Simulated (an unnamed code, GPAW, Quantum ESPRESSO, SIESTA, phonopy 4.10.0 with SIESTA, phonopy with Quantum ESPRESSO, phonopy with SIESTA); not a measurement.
# LaTa (Pm-3m): modes at Γ in several programs, part 2 of 2

Is this structure of LaTa (Pm-3m) stable at the zone centre, and do the programs agree?

Quantum ESPRESSO 7.5; DFT PBE, plane waves, GBRV ultrasoft pseudopotentials (first level; the others are named where they enter).

So far, highest optical zone-centre mode (no LO-TO term) (cm⁻¹): step 5 (from forces to phonons, Quantum ESPRESSO PBE (own cell)) 121.

The structure was built from a prototype and need not be the compound's stable phase.

### 8. Force constants by phonopy, SIESTA PBE DZP (own cell)

Level of this step: DFT PBE, numerical atomic orbitals (DZP), PseudoDojo norm-conserving pseudopotentials converted to PSML (phonopy 4.10.0 with SIESTA).

phonons.py reads:

```python
import numpy as np
import phonopy

ph = phonopy.load('phonopy_disp.yaml', produce_fc=False, is_nac=False)
f = np.load('forces.npy')
ph.forces = f - f.mean(axis=1, keepdims=True)
ph.produce_force_constants()
ph.symmetrize_force_constants()
ph.run_qpoints([[0, 0, 0]])
print('THz', np.round(ph.qpoints.frequencies[0], 3))
ph.set_irreps([0, 0, 0], degeneracy_tolerance=0.05)
ph.show_irreps()
```

Run with:

```sh
> python phonons.py
```

Output:

```text
THz [0.    0.    0.    3.969 3.969 3.969]

-------------------------------
  Irreducible representations
-------------------------------
q-point: [0. 0. 0.]
Point group: m-3m
Point group at q-point: m-3m

Original rotation matrices:

     1         2         3         4         5         6
 --------  --------  --------  --------  --------  --------
  1  0  0  -1  0  0   0 -1  0   0  1  0  -1  0  0   1  0  0
  0  1  0   0 -1  0   1  0  0  -1  0  0   0 -1  0   0  1  0
  0  0  1   0  0 -1   0  0  1   0  0 -1   0  0  1   0  0 -1

     7         8         9        10        11        12
 --------  --------  --------  --------  --------  --------
  0  1  0   0 -1  0   1  0  0  -1  0  0   0 -1  0   0  1  0
 -1  0  0   1  0  0   0 -1  0   0  1  0  -1  0  0   1  0  0
  0  0  1   0  0 -1   0  0 -1   0  0  1   0  0 -1   0  0  1

    13        14        15        16        17        18
 --------  --------  --------  --------  --------  --------
 -1  0  0   1  0  0   0  1  0   0 -1  0   0  0  1   0  0 -1
  0  1  0   0 -1  0   1  0  0  -1  0  0   1  0  0  -1  0  0
  0  0 -1   0  0  1   0  0 -1   0  0  1   0  1  0   0 -1  0

    19        20        21        22        23        24
 --------  --------  --------  --------  --------  --------
  0  0  1   0  0 -1   0  0  1   0  0 -1   0  0  1   0  0 -1
  0 -1  0   0  1  0  -1  0  0   1  0  0   0  1  0   0 -1  0
  1  0  0  -1  0  0   0 -1  0   0  1  0  -1  0  0   1  0  0

    25        26        27        28        29        30
 --------  --------  --------  --------  --------  --------
  0  0 -1   0  0  1   0  0 -1   0  0  1   0  0 -1   0  0  1
  1  0  0  -1  0  0   0 -1  0   0  1  0  -1  0  0   1  0  0
  0 -1  0   0  1  0  -1  0  0   1  0  0   0  1  0   0 -1  0

    31        32        33        34        35        36
 --------  --------  --------  --------  --------  --------
  0  0 -1   0  0  1   0  1  0   0 -1  0   1  0  0  -1  0  0
[...]
37        38        39        40        41        42
 --------  --------  --------  --------  --------  --------
[...]
43        44        45        46        47        48
 --------  --------  --------  --------  --------  --------
[...]
Transformation matrix:

 1.000  0.000  0.000
 0.000  1.000  0.000
 0.000  0.000  1.000

Rotation matrices after transformation matrix:

     E         i        C4        S4       C4^2       sgh
 --------  --------  --------  --------  --------  --------
[...]
C4        S4       C4^2       sgh       C2        sgd
 --------  --------  --------  --------  --------  --------
[...]
C4^2       sgh       C2        sgd       C3        S6
 --------  --------  --------  --------  --------  --------
[...]
C2        sgd       C3        S6        C4        S4
 --------  --------  --------  --------  --------  --------
[...]
C3        S6        C2        sgd       C3        S6
 --------  --------  --------  --------  --------  --------
[...]
C4        S4        C3        S6        C4        S4
 --------  --------  --------  --------  --------  --------
[...]
0  1  0   0 -1  0   0  0  1   0  0 -1   0  0  1   0  0 -1
  1  0  0  -1  0  0   1  0  0  -1  0  0   0 -1  0   0  1  0

    C3        S6        C2        sgd       C3        S6
 --------  --------  --------  --------  --------  --------
  0 -1  0   0  1  0  -1  0  0   1  0  0   0 -1  0   0  1  0
  0  0  1   0  0 -1   0  0  1   0  0 -1   0  0 -1   0  0  1
 -1  0  0   1  0  0   0  1  0   0 -1  0   1  0  0  -1  0  0

    C2        sgd       C3        S6        C4        S4
 --------  --------  --------  --------  --------  --------
 -1  0  0   1  0  0   0  1  0   0 -1  0   1  0  0  -1  0  0
  0  0 -1   0  0  1   0  0 -1   0  0  1   0  0 -1   0  0  1
  0 -1  0   0  1  0  -1  0  0   1  0  0   0  1  0   0 -1  0

Character table:

  1 (   0.000): T1u
    ( 3,   0.0) ( 3, 180.0) ( 1,   0.0) ( 1, 180.0) ( 1, 180.0) ( 1,   0.0)
    ( 1,   0.0) ( 1, 180.0) ( 1, 180.0) ( 1,   0.0) ( 1, 180.0) ( 1,   0.0)
    ( 1, 180.0) ( 1,   0.0) ( 1, 180.0) ( 1,   0.0) ( 0,   0.0) ( 0,   0.0)
    ( 1, 180.0) ( 1,   0.0) ( 0,   0.0) ( 0,   0.0) ( 1,   0.0) ( 1, 180.0)
    ( 0,   0.0) ( 0,   0.0) ( 1, 180.0) ( 1,   0.0) ( 0,   0.0) ( 0,   0.0)
    ( 1,   0.0) ( 1, 180.0) ( 0,   0.0) ( 0,   0.0) ( 1,   0.0) ( 1, 180.0)
    ( 0,   0.0) ( 0,   0.0) ( 1, 180.0) ( 1,   0.0) ( 0,   0.0) ( 0,   0.0)
    ( 1, 180.0) ( 1,   0.0) ( 0,   0.0) ( 0,   0.0) ( 1,   0.0) ( 1, 180.0)

  4 (   3.969): T1u
    ( 3,   0.0) ( 3, 180.0) ( 1,   0.0) ( 1, 180.0) ( 1, 180.0) ( 1,   0.0)
    ( 1,   0.0) ( 1, 180.0) ( 1, 180.0) ( 1,   0.0) ( 1, 180.0) ( 1,   0.0)
    ( 1, 180.0) ( 1,   0.0) ( 1, 180.0) ( 1,   0.0) ( 0,   0.0) ( 0,   0.0)
    ( 1, 180.0) ( 1,   0.0) ( 0,   0.0) ( 0,   0.0) ( 1,   0.0) ( 1, 180.0)
    ( 0,   0.0) ( 0,   0.0) ( 1, 180.0) ( 1,   0.0) ( 0,   0.0) ( 0,   0.0)
    ( 1,   0.0) ( 1, 180.0) ( 0,   0.0) ( 0,   0.0) ( 1,   0.0) ( 1, 180.0)
    ( 0,   0.0) ( 0,   0.0) ( 1, 180.0) ( 1,   0.0) ( 0,   0.0) ( 0,   0.0)
    ( 1, 180.0) ( 1,   0.0) ( 0,   0.0) ( 0,   0.0) ( 1,   0.0) ( 1, 180.0)
```

Worked out from the results:

- highest optical zone-centre mode (no LO-TO term): 132.4 cm⁻¹
- lowest optical zone-centre mode: 132.4 cm⁻¹

No LO-TO term; unit eigenvectors of the mass-weighted matrix. Modes at Γ, with each element's share of the kinetic energy:

| mode | frequency (cm⁻¹) | symmetry | La % | Ta % |
| --- | --- | --- | --- | --- |
| 1 | 0.0 | T1u | 43 | 57 |
| 2 | 0.0 | T1u | 43 | 57 |
| 3 | 0.0 | T1u | 43 | 57 |
| 4 | 132.4 | T1u | 57 | 43 |
| 5 | 132.4 | T1u | 57 | 43 |
| 6 | 132.4 | T1u | 57 | 43 |

The highest optical mode goes from 121 cm⁻¹ in the first level to 132 cm⁻¹, in a cell 0.8 % larger, far more than the cell should explain.

### 9. The two compared: Quantum ESPRESSO PBE GBRV ultrasoft 40 (own cell) and SIESTA PBE DZP (own cell)

Both runs label their modes, so like is set beside like.

The SIESTA run has an energy shift of 0.01 Ry.

Numbers from this step:

```
root-mean-square difference : 10.98 cm⁻¹
largest difference          : 10.98 cm⁻¹
```

Optical modes, paired by symmetry label. Frequencies side by side, by row:

| q (reciprocal lattice) | mode | Quantum ESPRESSO PBE GBRV ultrasoft 40 (own cell) (cm⁻¹) | SIESTA PBE DZP (own cell) (cm⁻¹) |
| --- | --- | --- | --- |
| 0 0 0 | 4 | 121.4 | 132.4 |
| 0 0 0 | 5 | 121.4 | 132.4 |
| 0 0 0 | 6 | 121.4 | 132.4 |

The largest difference on the solved modes is 11.0 cm⁻¹, 9.0 % of the first level's highest frequency, on a mode that goes from 121 to 132 cm⁻¹. With one functional a miss of this size is no scatter between programs: it points to the atomic-orbital basis or the pseudopotentials of the second run.

### 10. Forces on displaced atoms, GPAW PBE dzp

Atomic orbitals (dzp) on a grid make a smaller and less complete basis than plane waves.

This step: DFT PBE, scalar-relativistic, numerical atomic orbitals (dzp), GPAW PAW setups (GPAW 26.7.0).

forces.py reads:

```python
import os
import numpy as np
from ase.io import read, write
from gpaw import GPAW, FermiDirac
from glob import glob
from ase.parallel import parprint, world

def calculator(label):
    return GPAW(mode='lcao', basis='dzp', h=0.14, xc='PBE', kpts={'size': (12, 12, 12), 'gamma': True},
                occupations=FermiDirac(0.1), convergence={'density': 1e-7}, maxiter=200, txt=label + '.txt')

forces = []
for name in sorted(glob('POSCAR-*')):
    atoms = read(name, format='vasp')
    atoms.calc = calculator(name.replace('POSCAR', 'disp'))
    forces.append(atoms.get_forces())
    parprint(name, 'energy', round(atoms.get_potential_energy(), 6), 'eV  largest force', round(float(abs(forces[-1]).max()), 5), 'eV/A', flush=True)
if world.rank == 0:
    np.save('forces.npy', np.array(forces))
```

POSCAR reads:

```
La Ta
 1.0000000000000000
     3.6987914000000002    0.0000000000000000    0.0000000000000000
     0.0000000000000000    3.6987914000000002    0.0000000000000000
     0.0000000000000000    0.0000000000000000    3.6987914000000002
 La  Ta 
   1   1
Direct
  0.0000000000000000  0.0000000000000000  0.0000000000000000
  0.5000000000000000  0.5000000000000000  0.5000000000000000
```

displace.py reads:

```python
import phonopy
from phonopy.interface.calculator import read_crystal_structure, write_supercells_with_displacements

cell, info = read_crystal_structure('POSCAR', interface_mode='vasp')
ph = phonopy.Phonopy(cell, supercell_matrix=[1, 1, 1], primitive_matrix='P')
ph.generate_displacements(distance=0.02)
write_supercells_with_displacements('vasp', ph.supercell, ph.supercells_with_displacements)
ph.save('phonopy_disp.yaml')
print(len(ph.supercells_with_displacements), 'displaced supercells of', len(ph.supercell), 'atoms')
```

Run with:

```sh
> python displace.py
> mpirun -n 4 gpaw python forces.py
```

Output:

```text

```

The job ended (4 MPI ranks of Arm Neoverse V1, shared host).

The run was cut off at its time limit.

The time allotted to this level ran out, so this level gives no phonons.

### 11. Forces on displaced atoms, SIESTA PBE DZP

This step: DFT PBE, numerical atomic orbitals (DZP), PseudoDojo norm-conserving pseudopotentials converted to PSML (SIESTA 5.4.2).

forces.py reads:

```python
import os
import numpy as np
from ase.io import read, write
from ase.units import Rydberg
from ase.calculators.siesta import Siesta
from ase.calculators.siesta.parameters import Species
from glob import glob

def calculator(label):
    return Siesta(label='siesta', directory=label, command='mpirun -n 4 siesta < PREFIX.fdf > PREFIX.out', xc='PBE', basis_set='DZP',
                  energy_shift=0.02 * Rydberg, mesh_cutoff=800 * Rydberg, spin='non-polarized', pseudo_path=os.path.abspath('pseudo'), symlink_pseudos=True,
                  species=[Species(symbol=e, basis_set='DZP', pseudopotential=e + '.psml') for e in ['La', 'Ta']],
                  fdf_arguments={'kgrid.MonkhorstPack': ['12 0 0 0.0', '0 12 0 0.0', '0 0 12 0.0'], 'SCF.DM.Tolerance': 1e-6, 'MaxSCFIterations': 200, 'SCF.MustConverge': True,
                                 'ElectronicTemperature': '0.1 eV', 'SCF.Mixer.Weight': 0.2, 'SCF.Mixer.History': 8, 'Diag.ParallelOverK': True,
                                 'Grid.CellSampling': ['0.5 0.5 0.0', '0.5 0.0 0.5', '0.0 0.5 0.5']})

forces = []
for name in sorted(glob('POSCAR-*')):
    atoms = read(name, format='vasp')
    atoms.calc = calculator(name.replace('POSCAR', 'disp'))
    forces.append(atoms.get_forces())
    print(name, 'energy', round(atoms.get_potential_energy(), 6), 'eV  largest force', round(float(abs(forces[-1]).max()), 5), 'eV/A', flush=True)
np.save('forces.npy', np.array(forces))
```

POSCAR is that of step 10.

displace.py is that of step 10.

Run with:

```sh
> python displace.py
> python forces.py
```

Output:

```text
POSCAR-001 energy -2722.234073 eV  largest force 0.0805 eV/A
POSCAR-002 energy -2722.234083 eV  largest force 0.0803 eV/A
```

Hardware: 4 MPI ranks.

Numbers from this step:

```
net force left over, by displaced cell : 2.20e-4, 2.10e-4 eV/Å
```

The largest force component is 0.081 eV/Å.

### 12. Force constants by phonopy, SIESTA PBE DZP

phonons.py is that of step 8.

Run with:

```sh
> python phonons.py
```

Output:

```text
THz [-0.    -0.     0.     3.534  3.534  3.534]

-------------------------------
  Irreducible representations
-------------------------------
q-point: [0. 0. 0.]
Point group: m-3m
Point group at q-point: m-3m

Original rotation matrices:

     1         2         3         4         5         6
 --------  --------  --------  --------  --------  --------
  1  0  0  -1  0  0   0 -1  0   0  1  0  -1  0  0   1  0  0
  0  1  0   0 -1  0   1  0  0  -1  0  0   0 -1  0   0  1  0
  0  0  1   0  0 -1   0  0  1   0  0 -1   0  0  1   0  0 -1

     7         8         9        10        11        12
 --------  --------  --------  --------  --------  --------
[...]
13        14        15        16        17        18
 --------  --------  --------  --------  --------  --------
[...]
37        38        39        40        41        42
[...]
43        44        45        46        47        48
[...]
Transformation matrix:

 1.000  0.000  0.000
 0.000  1.000  0.000
 0.000  0.000  1.000

[...]
C4        S4       C4^2       sgh       C2        sgd
[...]
C4^2       sgh       C2        sgd       C3        S6
[...]
C2        sgd       C3        S6        C4        S4
[...]
C3        S6        C2        sgd       C3        S6
[...]
C4        S4        C3        S6        C4        S4
[...]
C3        S6        C2        sgd       C3        S6
 --------  --------  --------  --------  --------  --------
[...]
C2        sgd       C3        S6        C4        S4
 --------  --------  --------  --------  --------  --------
[...]
0  0 -1   0  0  1   0  0 -1   0  0  1   0  0 -1   0  0  1
  0 -1  0   0  1  0  -1  0  0   1  0  0   0  1  0   0 -1  0

Character table:

  1 (  -0.000): T1u
    ( 3,   0.0) ( 3, 180.0) ( 1,   0.0) ( 1, 180.0) ( 1, 180.0) ( 1,   0.0)
    ( 1,   0.0) ( 1, 180.0) ( 1, 180.0) ( 1,   0.0) ( 1, 180.0) ( 1,   0.0)
    ( 1, 180.0) ( 1,   0.0) ( 1, 180.0) ( 1,   0.0) ( 0,   0.0) ( 0,   0.0)
[...]
4 (   3.534): T1u
[...]
( 0,   0.0) ( 0,   0.0) ( 1, 180.0) ( 1,   0.0) ( 0,   0.0) ( 0,   0.0)
    ( 1, 180.0) ( 1,   0.0) ( 0,   0.0) ( 0,   0.0) ( 1,   0.0) ( 1, 180.0)
```

Worked out from the results:

```
highest optical zone-centre mode (no LO-TO term) : 117.9 cm⁻¹
lowest optical zone-centre mode                  : 117.9 cm⁻¹
```

No LO-TO term; unit eigenvectors of the mass-weighted matrix. The modes at Γ (shares of kinetic energy by element, %):

| mode | frequency (cm⁻¹) | symmetry | La % | Ta % |
| --- | --- | --- | --- | --- |
| 1 | 0.0 | T1u | 43 | 57 |
| 2 | 0.0 | T1u | 43 | 57 |
| 3 | 0.0 | T1u | 43 | 57 |
| 4 | 117.9 | T1u | 57 | 43 |
| 5 | 117.9 | T1u | 57 | 43 |
| 6 | 117.9 | T1u | 57 | 43 |

The highest optical mode goes from 121 cm⁻¹ in the first level to 118 cm⁻¹ in the same cell.

### 13. The two compared: Quantum ESPRESSO PBE GBRV ultrasoft 40 (own cell) and SIESTA PBE DZP

The SIESTA run has an energy shift of 0.02 Ry.

Worked out from the results:

| Quantity | Value |
| --- | --- |
| root-mean-square difference | 3.53 cm⁻¹ |
| largest difference | 3.53 cm⁻¹ |

Optical modes, paired by symmetry label. Frequencies side by side, by row:

| q (reciprocal lattice) | mode | Quantum ESPRESSO PBE GBRV ultrasoft 40 (own cell) (cm⁻¹) | SIESTA PBE DZP (cm⁻¹) |
| --- | --- | --- | --- |
| 0 0 0 | 4 | 121.4 | 117.9 |
| 0 0 0 | 5 | 121.4 | 117.9 |
| 0 0 0 | 6 | 121.4 | 117.9 |

The largest difference on the solved modes is 3.5 cm⁻¹, 2.9 % of the first level's highest frequency, on a mode that goes from 121 to 118 cm⁻¹.

### 14. The ladder

Results are set side by side.

Optical modes at the zone centre, no LO-TO term. Levels:

| level | volume (Å³/atom) | highest (cm⁻¹) | median (cm⁻¹) | lowest optical (cm⁻¹) | imaginary modes |
| --- | --- | --- | --- | --- | --- |
| Quantum ESPRESSO PBE GBRV ultrasoft 40 (own cell) | 25.3 | 121.4 | 121.4 | 121.4 | 0 |
| SIESTA PBE DZP (own cell) | 25.51 | 132.4 | 132.4 | 132.4 | 0 |
| SIESTA PBE DZP | 25.3 | 117.9 | 117.9 | 117.9 | 0 |

The highest mode spans 117.9 to 132.4 cm⁻¹ over the rows.

### 15. Summary of results

```yaml
space_group_after_relaxation: Pm-3m
highest_and_lowest_optical_mode_quantum_espresso_pbe_gbrv_ultrasoft_40_own_cell: 121 and 121 cm⁻¹
highest_and_lowest_optical_mode_siesta_pbe_dzp_own_cell: 132 and 132 cm⁻¹
highest_and_lowest_optical_mode_siesta_pbe_dzp: 118 and 118 cm⁻¹
highest_optical_zone_centre_mode_no_lo_to_term_first_level: 121.4 cm⁻¹
```

What this shows: With Quantum ESPRESSO PBE the optical modes of LaTa at the zone centre lie at 121 cm⁻¹, so it is stable at Γ. In the first level's cell, SIESTA PBE DZP misses Quantum ESPRESSO PBE GBRV ultrasoft 40 by 2.9 % of its highest frequency (root mean square). Each in its own relaxed cell, SIESTA PBE DZP misses Quantum ESPRESSO PBE GBRV ultrasoft 40 by 9.0 % of its highest frequency (root mean square). No phonons were obtained from GPAW PBE dzp. No row of the table has an imaginary mode at the zone centre; other wavevectors were not solved. These are harmonic frequencies at zero temperature: anharmonic shifts and linewidths and thermal expansion are left out. Spin-orbit coupling is left out, which can matter for the heavy elements here. In a metal the frequencies hang on the k mesh and the smearing, most of all near Kohn anomalies. The structure is a hypothetical one, built on a prototype. The electrons are smeared by 0.1 eV in the forces, which acts like an electron temperature; in a metal or semimetal, modes can move by several per cent with it and with the k mesh.

[Host names and launcher messages were left out of these logs when they were recorded.]

[Logs are printed without paths, hosts, clocks, repeated set-up lines and the standing remarks that a program may print on its own settings, such as how far it seeks lower states.]

[Hosts, paths, dates, database ids (printed as entryN), source tags and the programs' standing remarks are cut or masked in the printed files.]
